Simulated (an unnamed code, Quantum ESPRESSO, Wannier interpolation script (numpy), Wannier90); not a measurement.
# free-standing triangular Cr monolayer, spacing 3.072 A: intrinsic Hall effects, part 3 of 3

Wanted: a Wannier model of free-standing triangular Cr monolayer, spacing 3.072 A with spin–orbit coupling, checked against the run, and its Hall response.

Quantum ESPRESSO and Wannier90; PBEsol, plane waves, spinors with spin–orbit coupling; Wannier interpolation.

So far. Step 2 (The state with spin–orbit coupling): The run ends ferromagnetic, in the typed pattern.

## (9) Berry-phase sums

Level of this step: Wannier interpolation of PBEsol plane-wave DFT on spinors with spin-orbit coupling, PseudoDojo norm-conserving fully relativistic potentials; rigid bands, intrinsic parts; majority spin along the axis (Wannier interpolation script (numpy)).

The Berry curvature peaks sharply where spin–orbit coupling splits states near the Fermi energy, so the sum is repeated on finer meshes, and a temperature smooths the occupation step.

A script takes Wannier90's subspace and gauge as they are, with no iterations of its own, and reads the exact spin matrices. Pairs of states closer than 0.02 eV are damped in the spin and orbital sums (the key broadening serves the optics alone). Meshes are rounded to multiples of the Wannier mesh, and the results are averaged over the point group, which imposes its zeros and equalities. The key l_leaves_out drops the listed p shells from the orbital operator. The cell holds 14.0 Å along the normal, vacuum included. Logs give S/cm of that cell; tables and results give the sheet's conductance, and components with a current or field along the normal have no meaning. The axis is that of the majority spin, which the programs print as a positive magnetization.

berry.in

```
seed = w
model = wannier90
reduce_mesh = true
fermi_energy = -1.51523
temperature = 300
threads = 2
electrons = 6
moments = 0.000 0.000 4.257
meshes = 60 60 1  130 130 1  195 195 1
outer_window = -6.49 24.64
frozen_window = -6.49 1.48
l_leaves_out = 2  # p shells of the metals
broadening = 0.1
plane = -0.5 -0.5 -0.0  1 0 0  0 1 0
plane_points = 61
node_window = 0.2
node_mesh = 14
```

The run is started by

```bash
python berry.py berry.in
```

Output:

```text
Wannier interpolation of Berry-phase quantities

 bands 81, functions 18, k-points 25 (5 5 1), neighbours 8
 states in the outer window: 69 to 78; frozen: 9 to 12
 subspace: Omega_I = 17.0869 A^2 [...]; least singular value of the projections 2.51e-01; [...]; share on the trial orbitals 0.9749
 total spread 29.1998 A^2
   n      centre (A)                     spread (A^2)
   1    0.0000    0.0000    7.0000     2.2603
   2    0.0000    0.0000    7.0000     2.4247
   3    0.0000    0.0000    7.0000     3.0558
   4    0.0000    0.0000    7.0000     2.9067
   5    0.0000    0.0000    7.0000     2.4394
   6    0.0000    0.0000    7.0000     2.6023
[...]
sums are averaged over 24 operations of the point group (12 with time reversal)
 Fermi level of the model for 6 electrons at 300 K: -1.4500 eV (+65 meV from the typed one)
 model ready after 1 s

 anomalous Hall conductivity at the Fermi level (S/cm)
   mesh            T = 0: yz          zx          xy    |  T: yz          zx          xy       seconds   points summed
   60   60    1          0.0         0.0      -169.3  |         0.0         0.0      -176.9       0.9      3600
  130  130    1          0.0         0.0      -886.5  |         0.0         0.0      -408.3       0.5      1750
  195  195    1          0.0         0.0      -561.1  |         0.0         0.0      -348.7       0.9      3675
 mesh 60 60 1: spin Hall z:xy x:yz y:zx      86.4       0.5       0.7; orbital     245.2     -93.2      54.0; Nernst   0.000   0.000  -0.028
 mesh 130 130 1: spin Hall z:xy x:yz y:zx     176.7       0.5       0.8; orbital     259.1     -93.2      59.3; Nernst   0.000   0.000  -0.328
 mesh 195 195 1: spin Hall z:xy x:yz y:zx     156.6       0.5       0.8; orbital     244.5     -93.2      53.3; Nernst   0.000   0.000   0.241
 largest part removed by the averaging on the shifted mesh 60 60 1 (noise of model and mesh): ahc 0, shc 0, ohc 8

 at the Fermi level, T = 300 K: states below 6.000, density of states 0.843 /eV a cell
 anomalous Nernst conductivity yz zx xy (A/(m K)):     0.000     0.000     0.241
 plasma energies xx yy zz (eV):    2.902    2.902    0.000
 spin moment of the model (muB):    0.000    0.000    4.908
 orbital moment about the atoms (muB):   0.0000   0.0000  -0.0173
 spin Hall conductivity ((hbar/e) S/cm); rows current, columns field
   x         0.0        0.0        0.0
             0.0        0.0        0.5
             0.0       -0.8        0.0
   y         0.0        0.0       -0.5
             0.0        0.0        0.0
             0.8        0.0        0.0
   z         0.0      156.6        0.0
          -156.6        0.0        0.0
             0.0        0.0        0.0
 orbital (atom-centred) Hall conductivity ((hbar/e) S/cm); rows current, columns field
   x         0.0        0.0        0.0
             0.0        0.0      -93.2
             0.0      -53.3        0.0
   y         0.0        0.0       93.2
             0.0        0.0        0.0
            53.3        0.0        0.0
   z         0.0      244.5        0.0
          -244.5        0.0        0.0
             0.0        0.0        0.0
[...]
curvature map on 61 x 61 points: largest |Omega| x y z (A^2)        0.0        0.0    23462.9

 touching points of neighbouring bands within 0.2 eV: 4 found (0 s; the search isn't exhaustive)
    k (fractional)              lower band  E-EF (eV)  Chern number
   0.4118  -0.3851   0.0000        6      -0.008 line or unresolved
  -0.3851   0.4118   0.0000        6      -0.008 line or unresolved
  -0.4148   0.0287   0.0000        6       0.009 line or unresolved
   0.0287  -0.4147   0.0000        6       0.009 line or unresolved

 done after 4 s
```

The job ended after 4.2 s (2 threads of Arm Neoverse V2, shared host; peak memory 0.15 GiB).

Counting electrons on the dense mesh moves the Fermi energy by +65 meV from the typed one; the mesh and smearing of the self-consistent run and the miss of the model all enter. All sums of the script use the moved value.

The model follows the run's bands within 1.5 eV of the Fermi energy to 45 meV r.m.s. and 249 meV at worst, inside the 50 and 400 meV that were set as limits.

On the meshes from coarse to fine the Hall conductance at 300 K reads -0.639, -1.476 and -1.260 e²/h. The last step changes it by about 17 %, so the sum is not converged.

On the meshes from coarse to fine the spin Hall component z:xy at 300 K reads 0.312, 0.639 and 0.566 (hbar/e) e²/h. The last step changes it by about 13 %, so the sum is not converged.

T = 300 K, mesh [195, 195, 1]. The anomalous Hall conductivity, xy by shift of the Fermi energy, zero at the neutral filling:

shift of the Fermi energy (eV), anomalous Hall conductivity, xy (e²/h) and a bar from the least value:
```
    -1.50       0.05 #################
    -1.40       0.19 ##################
    -1.30       1.09 ##############################
    -1.20       1.10 ##############################
    -1.10       0.41 #####################
    -1.00       0.15 ##################
    -0.90       0.07 #################
    -0.80       0.09 #################
    -0.65      -0.55 #########
    -0.55      -0.33 ############
    -0.45      -0.38 ###########
    -0.35      -0.55 #########
    -0.25      -0.17 ##############
    -0.15      -0.27 #############
    -0.05      -0.86 #####
     0.00      -1.26 
     0.05      -0.98 ####
     0.15      -0.32 ############
     0.25      -0.17 ##############
     0.35      -0.11 ###############
     0.45      -0.08 ###############
     0.55      -0.06 ###############
     0.65      -0.04 ###############
     0.80      -0.03 ################
     0.90      -0.03 ################
     1.00      -0.04 ################
     1.10      -0.06 ###############
     1.20      -0.21 #############
     1.30      -0.13 ##############
     1.40      -0.02 ################
     1.50      -0.02 ################
```

T = 300 K, mesh [195, 195, 1]. The spin Hall conductivity, z:xy by shift of the Fermi energy, zero at the neutral filling:

shift of the Fermi energy (eV), spin Hall conductivity, z:xy ((hbar/e) e²/h) and a bar from the least value:
```
    -1.50     -0.029 ##############
    -1.35     -0.243 ########
    -1.20     -0.522 
    -1.05     -0.119 ###########
    -0.95     -0.050 #############
    -0.80     -0.029 ##############
    -0.65      0.073 ################
    -0.50      0.096 #################
    -0.35      0.255 #####################
    -0.20      0.093 #################
    -0.05      0.395 #########################
     0.00      0.566 ##############################
     0.05      0.452 ###########################
     0.20      0.106 #################
     0.35      0.051 ################
     0.50      0.030 ###############
     0.65      0.016 ###############
     0.80      0.007 ###############
     0.95      0.001 ##############
     1.05     -0.005 ##############
     1.20     -0.066 #############
     1.35     -0.004 ##############
     1.50      0.001 ##############
```

The orbital current is built from atom-centred L of d and f shells and p of p-block atoms; its size, and at times its sign, hang on that choice and on the model.

T = 300 K, mesh [195, 195, 1]. Table of orbital Hall conductivity, z:xy by shift of the Fermi energy, zero at the neutral filling:

| shift of the Fermi energy (eV) | orbital Hall conductivity, z:xy ((hbar/e) e²/h) |
| --- | --- |
| -1.50 | 1.38 |
| -1.40 | 1.70 |
| -1.35 | 1.84 |
| -1.25 | 2.05 |
| -1.20 | 2.09 |
| -1.10 | 2.09 |
| -1.00 | 2.08 |
| -0.95 | 2.08 |
| -0.85 | 2.14 |
| -0.75 | 2.08 |
| -0.70 | 1.77 |
| -0.60 | 2.03 |
| -0.55 | 2.15 |
| -0.45 | 2.10 |
| -0.35 | 1.55 |
| -0.30 | 1.18 |
| -0.20 | 1.08 |
| -0.10 | 1.11 |
| -0.05 | 1.07 |
| 0.00 | 0.884 |
| 0.05 | 0.649 |
| 0.10 | 0.619 |
| 0.20 | 0.813 |
| 0.30 | 1.05 |
| 0.35 | 1.18 |
| 0.45 | 1.39 |
| 0.55 | 1.55 |
| 0.60 | 1.64 |
| 0.70 | 1.80 |
| 0.75 | 1.88 |
| 0.85 | 2.02 |
| 0.95 | 2.18 |
| 1.00 | 2.27 |
| 1.10 | 2.49 |
| 1.20 | 2.78 |
| 1.25 | 2.67 |
| 1.35 | 2.26 |
| 1.40 | 2.23 |
| 1.50 | 2.08 |

Sign(Ω) log10(1 + |Ω|/Å²), Ω along z of the filled states over k along [1.0, 0.0, 0.0] and k along [0.0, 1.0, 0.0].

Ten even steps from '0' (-0.46) to '9' (1.56), each cell a mean:
```
233222222222233232222222222232
359322222222247732222222222222
234222222222222342222222222222
222222222222222222222222222222
222222222222222222222222222222
222222222222222222222222222222
222222222222222222222222222222
222222222222222222222222222222
222222222222222222222222222222
233222222222211222222222223322
356222222222210012222222223742
247322222222210012222222222653
223322222222222112222222222332
222222222222222222222222222222
222222222222222222222222222222
222222222222222222222222222222
222222222222222222222222222222
222222222222222222222222222222
222222222222222222222222222222
222222222222243222222222222432
222222222222237742222222223953
232222222222232332222222222332
```
Columns: k along [1.0, 0.0, 0.0] from -0.5 to 0.5; rows upwards: k along [0.0, 1.0, 0.0] from -0.5 to 0.5.

## (10) Spin Hall conductivity by postw90

postw90 gives one component by its own formula, as a check of size and sign.

w.win

```
(the same file with)
berry = true
berry_task = shc
shc_method = qiao
berry_kmesh = 60 60 1
shc_alpha = 1
shc_beta = 2
shc_gamma = 3
kubo_adpt_smr = false
kubo_smr_fixed_en_width = 0.05
fermi_energy_min = -2.5152
fermi_energy_max = -0.5152
fermi_energy_step = 0.1
```

The run is started by

```bash
OMP_NUM_THREADS=1 mpirun -n 2 postw90.x w > shc.out
```

Output:

```text
[excerpt: banners, tables of k-points and intermediate centres left out]
                                    SYSTEM
                                    ------
                              Lattice Vectors (Ang)
                    a_1     3.072000   0.000000   0.000000
                    a_2    -1.536000   2.660430   0.000000
                    a_3     0.000000   0.000000  14.000000
                   Unit Cell Volume:     114.41977  (Ang^3)
                        Reciprocal-Space Vectors (Ang^-1)
                    b_1     2.045308   1.180859  -0.000000
                    b_2     0.000000   2.361718   0.000000
                    b_3     0.000000  -0.000000   0.448799
 *----------------------------------------------------------------------------*
 |   Site       Fractional Coordinate          Cartesian Coordinate (Ang)     |
 +----------------------------------------------------------------------------+
 | cr   1   0.00000   0.00000   0.50000   |    0.00000   0.00000   7.00000    |
 *----------------------------------------------------------------------------*
 *-------------------------------- POSTW90 -----------------------------------*
 |  Number of Wannier Functions               :                18             |
 |  Number of electrons per state             :                 1             |
 |  Scissor shift applied to conduction bands :             0.000             |
 |  Number of valence bands                   :       not defined             |
 |  Fermi energy     :      21 steps from   -2.515 to   -0.515 eV             |
 |  Output verbosity (1=low, 5=high)          :                 1             |
 |  Timing Level (1=low, 5=high)              :                 1             |
 |  Optimisation (0=memory, 3=speed)          :                 3             |
[... cut ...]
 | Completeness relation is fully satisfied [Eq. (B1), PRB 56, 12847 (1997)]  |
 +----------------------------------------------------------------------------+
 |                  b_k Vectors (Ang^-1) and Weights (Ang^2)                  |
 |                  ----------------------------------------                  |
 |            No.         b_k(x)      b_k(y)      b_k(z)        w_b           |
 |            ---        --------------------------------     --------        |
 +----------------------------------------------------------------------------+
 |                           b_k Directions (Ang^-1)                          |
 |                           -----------------------                          |
 |            No.           x           y           z                         |
 |            ---        --------------------------------                     |
 +----------------------------------------------------------------------------+
 Reading restart information from file w.chk :
 written on   at 19:44:10 ... done
 Reading overlaps from w.mmn in get_AA_R
 Computed and read Wannier centres different. This can happen for guiding_centres=T
 Reading spin matrices from w.spn in get_SS_R : Created
 Reading spin matrices from w.spn in get_SHC_R : Created
 Reading overlaps from w.mmn in get_SHC_R
 Properties calculated in module  b e r r y
   * Spin Hall Conductivity
     Qiao's SHC (Phys.Rev.B 98.214402)
     Fermi energy scan
 Calculation started
 Interpolation grid: 60 60 1
 Using fixed smearing
       fixed smearing width    0.050 eV
 Output data files related to Spin Hall conductivity:
   * w-shc-fermiscan.dat
 All done: postw90 exiting
```

T = 0 K, mesh [60, 60, 1]. Table of spin Hall conductivity, z:xy by shift of the Fermi energy, zero at the Fermi energy typed for the model:

| shift of the Fermi energy (eV) | spin Hall conductivity, z:xy ((hbar/e) e²/h) |
| --- | --- |
| -1.000 | -0.124 |
| -0.900 | -0.05 |
| -0.800 | -0.018 |
| -0.700 | -0.087 |
| -0.600 | 0.1 |
| -0.500 | 0.042 |
| -0.400 | 0.115 |
| -0.300 | 0.296 |
| -0.200 | 0.049 |
| -0.100 | 0.126 |
| 0.000 | 0.124 |
| 0.100 | 0.154 |
| 0.200 | 0.122 |
| 0.300 | 0.087 |
| 0.400 | 0.048 |
| 0.500 | 0.032 |
| 0.600 | 0.023 |
| 0.700 | 0.013 |
| 0.800 | 0.005 |
| 0.900 | 0.002 |
| 1.000 | -0.002 |

The scan is centred on the Fermi energy typed for the model. At zero temperature and on this coarse mesh it is a rough check: at zero shift it gives 0.124 against 0.566 from the script's dense sum, whose Fermi energy is moved by +65 meV.

## (11) Outcome

* state: ferromagnetic
* anomalous Hall conductivity at 300 K, σ_xy: -1.26 e²/h
* anomalous Nernst conductivity at 300 K: 0.34 nA/K, in doubt
* spin Hall conductivity z:xy (spin:current,field) at 300 K: 0.566 (hbar/e) e²/h
* Wannier functions: 18, miss along the path 45 meV r.m.s. near the Fermi energy

What this shows: At 300 K the intrinsic Hall conductivity of the sheet is -1.26 e²/h (in doubt, see below). The spin Hall conductivity z:xy is 0.566 (hbar/e) e²/h. In doubt: the Hall value (not converged in the mesh), the Nernst value (not converged in the mesh) and the spin Hall value (not converged in the mesh). A shift of the Fermi energy by ±0.1 eV moves the largest component between -1.26 and -0.457 e²/h, so doping, disorder or another functional can change it much. The curvature is concentrated in small spots (up to 23460 Å² on the map), which is why the sums need dense meshes. In the results only the spin Hall component with the spin along the moments is given; where spin–orbit splittings are small, it also hangs on the damping of close pairs (0.02 eV here). Only the intrinsic part is computed; wherever there are carriers, scattering adds side-jump and skew parts of either sign. The typed magnetic state was kept; it was not shown to be the lowest, and a real sample may order otherwise. The atoms were not relaxed.

[Logs and program files are shortened in this print: banners, set-up blocks, solver, clock and traceback lines can be left out without a mark of their own.]

[Logs are printed without paths, hosts, clocks, repeated set-up lines and the standing remarks that a program may print on its own settings, such as how far it seeks lower states.]

[Hosts, paths, dates, database ids (printed as entryN), source tags and the programs' standing remarks are cut or masked in the printed files.]

[Where a cell is said to come from a database of computed structures, the database is the Materials Project.]

[Lattice constants of own cells that a recipe calls measured were typed without a cited source.]

[This study's Quantum ESPRESSO runs used version 7.5.]
